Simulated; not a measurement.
Entries from a set of simulations; values are calculated unless marked as measured.

```xyz
40
Lattice="7.992 0.000 0.000 0.000 7.992 0.000 0.000 0.000 7.992" Properties=species:S:1:pos:R:3 pbc="T T T" subject="Forces and charges in random cubic perovskite-type alloy of BaTiO3 and PbTiO3 (40 atoms)" method="Kohn-Sham DFT, PBE, PAW (set soft_2), plane waves" program="unnamed code" settings="cutoff 420 eV, 1×1×1 k-mesh, fixed occupations" cost="1 run, 6.5 s in all on 4 threads of Arm Neoverse V1, shared host (the runs of this entry)" notes="One k-point samples the zone, so gaps and level spacings can miss the band edges. The geometry was built by rule, was displaced at random and isn’t relaxed at this level: its force components are 0.33 eV/Å r.m.s. The host structure and its lattice constant were typed by rule, without a check against the phase diagram. The levels lack spin–orbit coupling, which is large for the heavy elements here." free_energy_per_atom="-2180.5806 eV/atom" density="6.295 g/cm³" pressure="4.496 GPa" r_m_s_force_component="0.328 eV/Å" spacing_of_highest_filled_and_lowest_empty_level="1.393 eV" wall_time_of_the_1_dft_run="6.5 s"
Ba    7.982    7.967    0.004
Ti    2.033    2.002    1.999
O     2.008    1.985    7.959
O     7.976    1.974    2.010
O     2.035    0.025    2.014
Ba    7.972    0.030    4.037
Ti    1.985    2.019    5.987
O     1.990    1.973    3.992
O     0.001    1.996    5.956
O     2.009    7.946    5.975
Ba    0.011    3.979    0.006
Ti    1.992    5.967    2.022
O     1.998    5.960    7.960
O     7.984    6.010    1.982
O     2.002    4.019    2.001
Ba    7.964    3.972    3.997
Ti    1.961    5.979    5.964
O     2.011    5.984    3.997
O     0.002    5.988    5.988
O     1.965    3.967    6.003
Pb    4.020    7.991    7.988
Ti    6.041    1.975    1.976
O     6.010    1.995    0.040
O     4.024    1.999    1.978
O     6.015    7.979    2.024
Ba    3.993    0.025    3.975
Ti    6.013    1.974    6.008
O     5.970    2.003    4.004
O     3.979    1.992    5.949
O     5.996    7.978    6.009
Ba    3.973    3.985    7.984
Ti    6.009    5.988    2.055
O     6.037    5.994    7.974
O     3.982    6.006    2.000
O     6.000    3.984    1.981
Ba    3.999    4.001    3.977
Ti    5.998    5.972    5.980
O     6.028    5.994    4.014
O     3.984    6.000    5.982
O     5.988    3.993    6.031
```

[Logs are printed without paths, hosts, clocks, repeated set-up lines and the standing remarks that a program may print on its own settings, such as how far it seeks lower states.]

[Hosts, paths, dates, database ids (printed as entryN), source tags and the programs' standing remarks are cut or masked in the printed files.]
